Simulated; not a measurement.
# BaTiO3/CaSnO3: a barrier between doped leads

Aim: the conductance of BaTiO3/CaSnO3 at 300 K as the leads are doped. The lead is BaTiO3 perovskite(001) and the layer set into it CaSnO3 perovskite(001), on a common net of side 4.03 Å (+0.0 % and -0.7 % against typed lattice constants near PBE's). Layer spacings come from each crystal relaxed along the normal on that net, and the joins take the mean spacing. The first steps treat the bulk crystals alone. LDA has lattice constants of its own, so the true strain differs.

Program: an electronic-structure code. Level of theory: LDA DFT, plane waves, PAW files, in the first sound run; inputs show where later runs differ. Results are calculated unless marked as measured.

### 1. Starting point

It takes space group Pm-3m (No. 221, cubic). The conventional cell has a = 4.030 Å, b = 4.030 Å, c = 4.030 Å, α = 90.00°, β = 90.00°, γ = 90.00°. Nearest to O lie 2 Ti at 2.02 Å and 4 Ba at 2.85 Å. Nearest to Ba lie 12 O at 2.85 Å. Nearest to Ti lie 6 O at 2.02 Å. Farther neighbours and most contacts between anions are not listed.

### 2. Relaxing along the normal, strain 0, crystal BaTiO3 perovskite(001)

The crystal is held to the common net and relaxed along the normal.

input.yaml reads:

```yaml
crystal:
  lattice:
    - [4.03, 0.0, 0.0]
    - [0.0, 4.03, 0.0]
    - [0.0, 0.0, 4.03]
  atoms:
    - { symbol: O, position: [0.5, 0.5, 0.0] }
    - { symbol: Ba, position: [0.0, 0.0, 0.0] }
    - { symbol: O, position: [0.5, 0.0, 0.5] }
    - { symbol: O, position: [0.0, 0.5, 0.5] }
    - { symbol: Ti, position: [0.5, 0.5, 0.5] }
kpoints:
  mp_grid: { grid: [6, 6, 6] }
scf:
  occupations: { method: fixed }
  max_iter: 120
hamiltonian:
  xc: lda
output: {}
relax:
  f_tol: 0.01
  max_steps: 40
  cell: { fix: [a, b, angles] }
```

Started as:

```sh
$ dft run input.yaml --threads 4 --pin off --max-ram 16384MiB --backend cpu --events-out ev --progress --plain --runs-dir out
```

Numbers of over 12 decimals in the logs are rounded to 6 here.

Output:

```text
Warning: crystal.symmetry: narrowed to the stabiliser of the fixed cell quantities (relax.cell.fix) — unitary ops 48 → 16. The narrowing is safe, since a smaller group never makes results wrong: the run goes on under it, on as many k-points as the starting group would need, or more. Excluded: 32 operations that would move a fixed cell quantity at a test strain (relax.cell.fix fixes a, b, alpha, beta, gamma). The cell can leave their symmetry as it relaxes.
Engine: dft, x86_64-unknown-linux-gnu
Pseudopotentials: kind: paw
Pseudopotential: O, paw, valence charge 6, recommended cutoff 420 eV (normal), O.paw
Pseudopotential: Ba, paw, valence charge 10, recommended cutoff 420 eV (normal), Ba.paw
Pseudopotential: Ti, paw, valence charge 12, recommended cutoff 420 eV (normal), Ti.paw
Functional definition: SPW92
  exchange = slater_x
  correlation = pw_c
Crystal: 5 atoms, lattice volume = 65.451 Å³
Basis set: ecut = 420 eV, 1309 PW (Γ)
Bands: 25, of which v1, the nominal top of the filled ones, is band 20 counted from 1 (19 counted from 0)
Symmetry: 16 space group operations
k-points: 40 of 216
Non-local potential: O, projectors of the file, l = 0: 2, l = 1: 2, l = 2: 1
Non-local potential: Ba, projectors of the file, l = 0: 3, l = 1: 2, l = 2: 2, l = 3: 2
Non-local potential: Ti, projectors of the file, l = 0: 3, l = 1: 2, l = 2: 3, l = 3: 1
PAW form: soft (Blöchl's): semilocal exchange-correlation on the pseudo side does not see the compensation charge
PAW frozen core: O, regenerated for the run's functional, and the local potential with it (the file was generated under x = pbe(κ = 0.804, μ = 0.219515), c = pbe(β = 0.066725))
PAW frozen core: Ba, regenerated for the run's functional, and the local potential with it (the file was generated under x = pbe(κ = 0.804, μ = 0.219515), c = pbe(β = 0.066725))
PAW frozen core: Ti, regenerated for the run's functional, and the local potential with it (the file was generated under x = pbe(κ = 0.804, μ = 0.219515), c = pbe(β = 0.066725))
PAW one-centre angular grid: O, 110 points (default); XC on 64 Gauss nodes
PAW one-centre angular grid: Ba, 194 points (default); XC on 64 Gauss nodes
PAW one-centre angular grid: Ti, 590 points (default); XC on 64 Gauss nodes
Initial density: superposition of atomic densities (neutral atoms: chi_scale 0, normalization atom), corrected by the library's trained network
Initial wavefunctions: pseudopotential atomic-orbital guess
Functional: x = slater, c = lda
SCF iter   1: F=—  HF=-9904.360995 eV  |F-HF|=—  |Δ(HF+E_count)|=         —  Δρ=1.93e-2  dr2=2.41e-1  ethr=1.77e-3  ⟨swp⟩=4.3  Hψ=4213  notcnv=0  defer=78
preconditioner: auto → Resta (q_TF=auto, 2.513 Å⁻¹)  ε∞=6.1  [insulator: Δε(μ)=1.425 eV  Ē_g=11.533 eV  n_scr=18 (ndim 8)  ℏωp=26.0 eV  f_vac=0.000  ε∞_Penn≈6.1]
SCF iter   2: F=—  HF=-9904.328851 eV  |F-HF|=—  |Δ(HF+E_count)|=   3.21e-2  Δρ=1.19e-2  dr2=8.20e-2  ethr=6.03e-4  ⟨swp⟩=2.2  Hψ=1818  notcnv=0  defer=82
SCF iter   3: F=—  HF=-9904.314317 eV  |F-HF|=—  |Δ(HF+E_count)|=   1.45e-2  Δρ=2.90e-3  dr2=3.85e-3  ethr=2.05e-4  ⟨swp⟩=2.5  Hψ=1478  notcnv=0  defer=94
SCF iter   4: F=—  HF=-9904.313354 eV  |F-HF|=—  |Δ(HF+E_count)|=   9.63e-4  Δρ=7.76e-4  dr2=2.79e-4  ethr=9.62e-6  ⟨swp⟩=2.4  Hψ=1865  notcnv=0  defer=104
SCF iter   5: F=—  HF=-9904.313315 eV  |F-HF|=—  |Δ(HF+E_count)|=   3.91e-5  Δρ=1.85e-4  dr2=2.56e-5  ethr=6.99e-7  ⟨swp⟩=2.0  Hψ=1473  notcnv=0  defer=111
SCF iter   6: F=—  HF=-9904.313310 eV  |F-HF|=—  |Δ(HF+E_count)|=   4.59e-6  Δρ=5.95e-5  dr2=2.30e-6  ethr=6.40e-8  ⟨swp⟩=2.1  Hψ=1556  notcnv=0  defer=40
SCF iter   7: F=—  HF=-9904.313310 eV  |F-HF|=—  |Δ(HF+E_count)|=   7.86e-8  Δρ=4.31e-5  dr2=1.13e-6  ethr=5.75e-9  ⟨swp⟩=2.0  Hψ=1509  notcnv=0  defer=40
SCF iter   8: F=-9904.313310 eV  HF=-9904.313310 eV  |F-HF|=1.27e-8  |Δ(HF+E_count)|=   2.14e-7  Δρ=6.49e-6  dr2=2.59e-8  ethr=2.50e-10  ⟨swp⟩=4.1  Hψ=4134  notcnv=0
SCF 1 converged in 8 iterations: F = -9904.313310 eV  dr2 = 2.59e-8
  greatest PAW one-centre occupation: 0.999 electrons in one spin orbital (limit 2), on the Ti atom at site 4 (counted from 0), in its partial waves of l = 0
relax step   1: F+E_penalty+E_count = -9904.31330989 eV  Δ(F+E_penalty+E_count) = +0.000e0 eV  max|allowed force component| = 2.607e-29 eV/Å  Δτ_max = 0.0000 Å  P = -11.979 GPa  Ω = 65.451 Å³  fix = [a, b, alpha, beta, gamma]  reactions: a -11.979, b -11.979 GPa  (8 SCF iters, dr2 threshold 1.00e-7 eV, accepted)
Crystal: 5 atoms, lattice volume = 63.672 Å³
Basis set: ecut = 420 eV, 1253 PW (Γ)
Initial density: handed on by an earlier stage of this run
Initial wavefunctions: those handed on with the density
iter 1 solved again at ethr=2.73e-5 eV; its pass at ethr=3.10e-3 eV (dr2=1.09e-2 eV) is discarded
SCF iter   1: F=—  HF=-9904.414724 eV  |F-HF|=—  |Δ(HF+E_count)|=         —  Δρ=4.81e-3  dr2=1.09e-2  ethr=2.73e-5  ⟨swp⟩=1.1  Hψ=5477  notcnv=0  defer=87
preconditioner: auto → Resta (q_TF=auto, 2.525 Å⁻¹)  ε∞=5.9  [insulator: Δε(μ)=1.718 eV  Ē_g=11.836 eV  n_scr=18 (ndim 8)  ℏωp=26.3 eV  f_vac=0.000  ε∞_Penn≈5.9]
SCF iter   2: F=—  HF=-9904.412560 eV  |F-HF|=—  |Δ(HF+E_count)|=   2.16e-3  Δρ=2.64e-3  dr2=4.22e-3  ethr=2.73e-5  ⟨swp⟩=2.1  Hψ=1675  notcnv=0  defer=111
SCF iter   3: F=—  HF=-9904.411815 eV  |F-HF|=—  |Δ(HF+E_count)|=   7.45e-4  Δρ=1.38e-3  dr2=1.23e-3  ethr=1.05e-5  ⟨swp⟩=2.6  Hψ=1674  notcnv=0  defer=114
SCF iter   4: F=—  HF=-9904.411491 eV  |F-HF|=—  |Δ(HF+E_count)|=   3.24e-4  Δρ=5.88e-4  dr2=2.29e-4  ethr=3.07e-6  ⟨swp⟩=2.4  Hψ=1508  notcnv=0  defer=114
SCF iter   5: F=—  HF=-9904.411418 eV  |F-HF|=—  |Δ(HF+E_count)|=   7.36e-5  Δρ=1.55e-4  dr2=2.70e-5  ethr=5.72e-7  ⟨swp⟩=2.0  Hψ=1628  notcnv=0  defer=59
SCF iter   6: F=—  HF=-9904.411411 eV  |F-HF|=—  |Δ(HF+E_count)|=   6.51e-6  Δρ=7.49e-5  dr2=3.12e-6  ethr=6.75e-8  ⟨swp⟩=2.0  Hψ=1537  notcnv=0  defer=69
SCF iter   7: F=-9904.411411 eV  HF=-9904.411411 eV  |F-HF|=2.78e-8  |Δ(HF+E_count)|=   7.69e-7  Δρ=1.78e-5  dr2=1.75e-7  ethr=1.25e-9  ⟨swp⟩=4.0  Hψ=4360  notcnv=0
SCF 2 converged in 7 iterations: F = -9904.411411 eV  dr2 = 1.75e-7
relax step   2: F+E_penalty+E_count = -9904.41141050 eV  Δ(F+E_penalty+E_count) = -9.810e-2 eV  max|allowed force component| = 2.604e-28 eV/Å  Δτ_max = 0.0000 Å  P = -7.501 GPa  Ω = 63.672 Å³  energy of the carried Pulay correction = +8.358e-3 eV  fix = [a, b, alpha, beta, gamma]  reactions: a -9.345, b -9.345 GPa  (7 SCF iters, dr2 threshold 5.00e-7 eV, accepted)
Crystal: 5 atoms, lattice volume = 62.841 Å³
iter 1 solved again at ethr=6.71e-6 eV; its pass at ethr=3.10e-3 eV (dr2=2.68e-3 eV) is discarded
SCF iter   1: F=—  HF=-9904.424186 eV  |F-HF|=—  |Δ(HF+E_count)|=         —  Δρ=2.45e-3  dr2=2.72e-3  ethr=6.71e-6  ⟨swp⟩=2.0  Hψ=5310  notcnv=0  defer=69
automatic band count: iteration 1 solves 24 bands in place of 25: the levels show a gap, and the empty bands left out lie too high to hold charge; the band table lists the bands solved (type scf.n_extra_bands for more)
preconditioner: auto → Resta (q_TF=auto, 2.530 Å⁻¹)  ε∞=6.5  [insulator: Δε(μ)=1.691 eV  Ē_g=11.333 eV  n_scr=18 (ndim 8)  ℏωp=26.5 eV  f_vac=0.000  ε∞_Penn≈6.5]
SCF iter   2: F=—  HF=-9904.423624 eV  |F-HF|=—  |Δ(HF+E_count)|=   5.62e-4  Δρ=1.28e-3  dr2=9.78e-4  ethr=6.71e-6  ⟨swp⟩=2.0  Hψ=1629  notcnv=0  defer=75
SCF iter   3: F=—  HF=-9904.423448 eV  |F-HF|=—  |Δ(HF+E_count)|=   1.77e-4  Δρ=6.70e-4  dr2=2.92e-4  ethr=2.45e-6  ⟨swp⟩=2.0  Hψ=1673  notcnv=0  defer=73
SCF iter   4: F=—  HF=-9904.423366 eV  |F-HF|=—  |Δ(HF+E_count)|=   8.17e-5  Δρ=2.51e-4  dr2=4.34e-5  ethr=7.30e-7  ⟨swp⟩=2.2  Hψ=1512  notcnv=0  defer=30
SCF iter   5: F=—  HF=-9904.423352 eV  |F-HF|=—  |Δ(HF+E_count)|=   1.34e-5  Δρ=9.02e-5  dr2=7.83e-6  ethr=1.08e-7  ⟨swp⟩=2.0  Hψ=1550  notcnv=0  defer=20
SCF iter   6: F=—  HF=-9904.423351 eV  |F-HF|=—  |Δ(HF+E_count)|=   1.83e-6  Δρ=3.44e-5  dr2=6.83e-7  ethr=1.96e-8  ⟨swp⟩=2.1  Hψ=1621  notcnv=0  defer=20
SCF iter   7: F=-9904.423350 eV  HF=-9904.423350 eV  |F-HF|=6.86e-9  |Δ(HF+E_count)|=   1.84e-7  Δρ=8.18e-6  dr2=3.92e-8  ethr=1.25e-9  ⟨swp⟩=5.0  Hψ=3728  notcnv=0
SCF 3 converged in 7 iterations: F = -9904.423350 eV  dr2 = 3.92e-8
relax step   3: F+E_penalty+E_count = -9904.42335046 eV  Δ(F+E_penalty+E_count) = -1.194e-2 eV  max|allowed force component| = 2.740e-28 eV/Å  Δτ_max = 0.0000 Å  P = -5.041 GPa  Ω = 62.841 Å³  energy of the carried Pulay correction = +1.234e-2 eV  fix = [a, b, alpha, beta, gamma]  reactions: a -7.982, b -7.982 GPa  (7 SCF iters, dr2 threshold 5.00e-7 eV, accepted)
[...]
relax step   4: F+E_penalty+E_count = -9904.42303884 eV  Δ(F+E_penalty+E_count) = +3.116e-4 eV  max|allowed force component| = 2.857e-28 eV/Å  Δτ_max = 0.0000 Å  P = -5.480 GPa  Ω = 62.983 Å³  energy of the carried Pulay correction = +1.166e-2 eV  fix = [a, b, alpha, beta, gamma]  reactions: a -8.222, b -8.222 GPa  (5 SCF iters, dr2 threshold 5.00e-7 eV, accepted)
[...]
relax step   5: F+E_penalty+E_count = -9904.41505438 eV  Δ(F+E_penalty+E_count) = +7.984e-3 eV  max|allowed force component| = 2.689e-28 eV/Å  Δτ_max = 0.0000 Å  P = -5.710 GPa  Ω = 62.983 Å³  fix = [a, b, alpha, beta, gamma]  reactions: a -8.374, b -8.374 GPa  stress off target by 3.81e-1 GPa on what of the cell is left free  SCF on the basis re-selected at this cell (its energy is not comparable with the rows above)  (8 SCF iters)
[...]
relax step   6: F+E_penalty+E_count = -9904.41544328 eV  Δ(F+E_penalty+E_count) = -3.889e-4 eV  max|allowed force component| = 8.204e-30 eV/Å  Δτ_max = 0.0000 Å  P = -5.511 GPa  Ω = 62.919 Å³  energy of the carried Pulay correction = +3.123e-4 eV  fix = [a, b, alpha, beta, gamma]  reactions: a -8.266, b -8.266 GPa  (4 SCF iters, dr2 threshold 3.63e-7 eV, accepted)
iter 1 solved again at ethr=9.38e-9 eV; its pass at ethr=3.10e-3 eV (dr2=3.75e-6 eV) is discarded
SCF iter   1: F=—  HF=-9904.415062 eV  |F-HF|=—  |Δ(HF+E_count)|=         —  Δρ=2.43e-5  dr2=3.19e-7  ethr=9.38e-9  ⟨swp⟩=3.7  Hψ=7211  notcnv=0  defer=114
preconditioner: auto → Resta (q_TF=auto, 2.530 Å⁻¹)  ε∞=6.0  [insulator: Δε(μ)=1.671 eV  Ē_g=11.896 eV  n_scr=18 (ndim 8)  ℏωp=26.5 eV  f_vac=0.000  ε∞_Penn≈6.0]
SCF iter   2: F=—  HF=-9904.415062 eV  |F-HF|=—  |Δ(HF+E_count)|=   6.38e-8  Δρ=1.25e-5  dr2=1.37e-7  ethr=7.97e-10  ⟨swp⟩=2.2  Hψ=1431  notcnv=0  defer=114
SCF iter   3: F=—  HF=-9904.415062 eV  |F-HF|=—  |Δ(HF+E_count)|=   2.78e-8  Δρ=1.15e-5  dr2=6.48e-8  ethr=3.43e-10  ⟨swp⟩=2.1  Hψ=1409  notcnv=0  defer=114
SCF iter   4: F=—  HF=-9904.415062 eV  |F-HF|=—  |Δ(HF+E_count)|=   1.64e-8  Δρ=1.88e-6  dr2=1.76e-9  ethr=1.62e-10  ⟨swp⟩=2.0  Hψ=1544  notcnv=0  defer=114
SCF iter   5: F=—  HF=-9904.415062 eV  |F-HF|=—  |Δ(HF+E_count)|=  2.95e-10  Δρ=1.09e-6  dr2=8.13e-10  ethr=4.39e-12  ⟨swp⟩=2.2  Hψ=1724  notcnv=0  defer=114
SCF iter   6: F=—  HF=-9904.415062 eV  |F-HF|=—  |Δ(HF+E_count)|=  1.36e-10  Δρ=3.44e-7  dr2=6.98e-11  ethr=2.03e-12  ⟨swp⟩=2.6  Hψ=1630  notcnv=0  defer=114
SCF iter   7: F=-9904.415062 eV  HF=-9904.415062 eV  |F-HF|=3.64e-12  |Δ(HF+E_count)|=  9.09e-12  Δρ=9.56e-8  dr2=4.01e-12  ethr=1.00e-12  ⟨swp⟩=4.6  Hψ=3537  notcnv=0
SCF 7 converged in 7 iterations: F = -9904.415062 eV  dr2 = 4.01e-12
relax step   7: F+E_penalty+E_count = -9904.41506203 eV  Δ(F+E_penalty+E_count) = +3.813e-4 eV  max|allowed force component| = 8.204e-30 eV/Å  Δτ_max = 0.0000 Å  P = -5.515 GPa  Ω = 62.919 Å³  fix = [a, b, alpha, beta, gamma]  reactions: a -8.269, b -8.269 GPa  stress off target by 8.89e-3 GPa on what of the cell is left free  SCF on the basis re-selected at this cell (its energy is not comparable with the rows above)  (7 SCF iters)
basis re-selected at this cell: Δ(F+E_penalty+E_count) = +3.813e-4 eV, ΔP = -0.004 GPa vs the last step (what re-selecting the basis moved, of the pressure what is left beyond the Pulay correction that the steps carried, after the strain that the cell walked since its last selection, with what the two solves' SCF thresholds leave and, on support functions, any second-order correction that the steps lacked; it is no m [...]
SCF converged after 7 iterations
Free energy (F): -9904.415062 eV
Harris-Foulkes:  -9904.415062 eV  (|F-HF|=3.64e-12)
Internal energy: -9904.415062 eV  (E = F + TS)
E sigma→0 (E₀):  -9904.415062 eV
Fermi energy:    10.237247 eV
--- Per-component energies (eV) ---
  E_band       = -139.110613
  E_kinetic    = 966.751673
  E_local      = -2076.894096  (includes V_loc(G=0)·N_el)
  E_nonlocal   = 216.066684
  E_hartree    = 806.770100
  E_xc         = -485.461111
  E_vxc        = -542.907879  (∫ρ·V_xc dr)
  E_paw        = -6494.824408  (= ΣΔE_a)
  E_vpaw       = -315.674706  (= ΣTr[D̂ρ^β])
  E_aug_tail   = 0.007528  (compensation charges beyond the density's cutoff)
  E_ewald      = -2837.730663
  E_core_change = 0.899230  (= ΣΔE_core)
  E_smearing   = -0.000000  (= −TS)
  E_closure    = 0.000000  (closes the sum)
  Σ components = -9904.415062   (vs F -9904.415062, Δ=0.00e0)
--- Forces (eV/Å), atoms counted from 1 ---
  atom   1  O      0.00000000     0.00000000     0.00000000
  atom   2  Ba     0.00000000     0.00000000     0.00000000
  atom   3  O      0.00000000    -0.00000000     0.00000000
  atom   4  O      0.00000000     0.00000000     0.00000000
  atom   5  Ti     0.00000000     0.00000000     0.00000000
  max |Σ_I F_I| component: 2.60e-29 eV/Å
--- Stress (GPa, compression-positive) ---
       -8.268773       0.000000       0.000000
        0.000000      -8.268773       0.000000
        0.000000       0.000000      -0.008892
  P = ⅓ Tr σ = -5.5155 GPa (-55.155 kbar)
--- Relaxed structure (5 steps of the walk, 5 accepted, 2 SCFs on fresh bases) ---
  F+E_penalty+E_count = -9904.41506203 eV   max|allowed force component| = 8.204e-30 eV/Å   (the final SCF, on the basis selected at the relaxed cell)
  cell:  # Å, volume = 62.9188 Å³
    - [4.03, 0.0, 0.0]
    - [0.0, 4.03, 0.0]
    - [0.0, 0.0, 3.874095]
  atoms:
    - { symbol: O, position: [0.5, 0.5, 0.0] }
    - { symbol: Ba, position: [0, 0, 0.0] }
    - { symbol: O, position: [0.5, 0, 0.5] }
    - { symbol: O, position: [0, 0.5, 0.5] }
    - { symbol: Ti, position: [0.5, 0.5, 0.5] }
```

Wall time 5.1 s (4 threads of Intel Xeon 6975P-C (Granite Rapids), shared host); peak memory 0.47 GiB; 14 s of CPU time.

Step by step:

```tsv
step	energy less that of the first step (eV)	largest force component (eV/Å)	pressure (GPa)	volume (Å³)
1	0.0000	0.0000	-11.98	65.45
2	-0.0981	0.0000	-7.50	63.67
3	-0.1100	0.0000	-5.04	62.84
4	-0.1097	0.0000	-5.48	62.98
5*	-0.1017	0.0000	-5.71	62.98
6	-0.1021	0.0000	-5.51	62.92
7*	-0.1018	0.0000	-5.52	62.92
```

Relaxation steps marked * repeat the geometry before them on a plane-wave basis chosen anew for their cell, so energy and pressure can jump there.

```tsv
cell as run	before	after	change
a (Å)	4.030	4.030	+0.0 %
b (Å)	4.030	4.030	+0.0 %
c (Å)	4.030	3.874	-3.9 %
volume (Å³/atom)	13.09	12.58	-3.9 %
```

The relaxed structure:

```xyz
5
Lattice="4.0300 0.0000 0.0000 0.0000 4.0300 0.0000 0.0000 0.0000 3.8741" Properties=species:S:1:pos:R:3 pbc="T T T"
O     2.0150    2.0150    0.0000
Ba    0.0000    0.0000    0.0000
O     2.0150    0.0000    1.9370
O     0.0000    2.0150    1.9370
Ti    2.0150    2.0150    1.9370
```

This step gave:

```
free energy  : -9904.4151 eV
Fermi energy : 10.24 eV
pressure     : -5.515 GPa
```

The cell shrank by 3.9 % in volume.

### 3. The bulk crystal and its band edges, strain 0, crystal BaTiO3 perovskite(001)

The band edges of this cell are searched, off the mesh as well.

input.yaml, as its differences from that of step 2:

```diff
@@ -4,3 +4,3 @@
     - [0.0, 4.03, 0.0]
-    - [0.0, 0.0, 4.03]
+    - [0.0, 0.0, 3.8740950394]
   atoms:
@@ -13,2 +13,3 @@
   mp_grid: { grid: [6, 6, 6] }
+  band_path: { path: [VBM, CBM], npoints: 24 }
 scf:
@@ -18,6 +19,7 @@
   xc: lda
-output: {}
-relax:
-  f_tol: 0.01
-  max_steps: 40
-  cell: { fix: [a, b, angles] }
+output:
+  eigenvalues: true
+checkpoint:
+  write: BaTiO3.run
+  compress: false
+  write_wavefunctions: false
```

Output:

```text
[...]
Crystal: 5 atoms, lattice volume = 62.919 Å³
Basis set: ecut = 420 eV, 1253 PW (Γ)
Bands: 25, of which v1, the nominal top of the filled ones, is band 20 counted from 1 (19 counted from 0)
Symmetry: 16 space group operations
[...]
k-points: 40 of 216
[...]
SCF iter   1: F=—  HF=-9904.459296 eV  |F-HF|=—  |Δ(HF+E_count)|=         —  Δρ=1.89e-2  dr2=2.17e-1  ethr=1.77e-3  ⟨swp⟩=4.3  Hψ=4222  notcnv=0  defer=81
[...]
SCF iter   9: F=-9904.415062 eV  HF=-9904.415062 eV  |F-HF|=9.82e-11  |Δ(HF+E_count)|=   1.66e-8  Δρ=1.03e-6  dr2=7.00e-10  ethr=2.50e-10  ⟨swp⟩=8.7  Hψ=4062  notcnv=0
SCF 1 converged in 9 iterations: F = -9904.415062 eV  dr2 = 7.00e-10
[...]
NSCF: frozen V_eff on 40 k-points
[...]
SCF converged after 9 iterations
Free energy (F): -9904.415062 eV
[...]
Internal energy: -9904.415062 eV  (E = F + TS)
E sigma→0 (E₀):  -9904.415062 eV
Fermi energy:    10.237246 eV
[...]
--- Band table (eV; the first three rows and the last of 40) ---
  k-point 0: bands = [... 16 lower, 9.1293, 10.0954, 10.0954, 10.1456, 11.9080, 11.9821, 11.9821, 14.1895, ... 1 higher]
  k-point 1: bands = [... 16 lower, 8.8665, 9.5086, 9.8919, 9.8919, 11.9495, 12.6001, 12.6001, 14.1915, ... 1 higher]
  k-point 2: bands = [... 16 lower, 8.4144, 8.6533, 9.6036, 9.6036, 12.0355, 13.5872, 13.5872, 14.1952, ... 1 higher]
  k-point 39: bands = [... 16 lower, 8.1106, 10.1242, 10.2372, 10.2372, 14.3845, 14.5874, 14.5874, 16.9190, ... 1 higher]
```

Elapsed: 2.1 s, on 4 threads; peak memory 0.44 GiB; 6.6 s of CPU time.

Reading the cycles: dr2 is the Hartree energy of the density residual (eV), the measure of convergence; HF is the Harris–Foulkes estimate of the energy, which meets the free energy F at convergence.

Numbers from this step:

| Quantity | Value |
| --- | --- |
| gap on the k-mesh | 1.671 eV |
| gap on path | 1.671 eV, by band count; negative where bands overlap |
| edge places on path | 0, 1.369 1/A along the path |

The electronic bands at the labelled points (eV, zero at the Fermi level (highest filled level under fixed occupations); v1 is the highest filled band, c1 the lowest empty one):

```tsv
point	v4	v3	v2	v1	c1	c2	c3	c4
VBM	-2.13	-0.11	0.00	0.00	4.15	4.35	4.35	6.68
halfway	-2.34	-0.83	-0.65	-0.64	3.12	3.26	3.27	5.88
CBM	-1.11	-0.14	-0.14	-0.09	1.67	1.74	1.74	3.95
```

The searched edges give 1.67 eV, as on the mesh.

[end of part 1 of 3]

[Logs are printed without paths, hosts, clocks, repeated set-up lines and the standing remarks that a program may print on its own settings, such as how far it seeks lower states.]

[Hosts, paths, dates, database ids (printed as entryN), source tags and the programs' standing remarks are cut or masked in the printed files.]
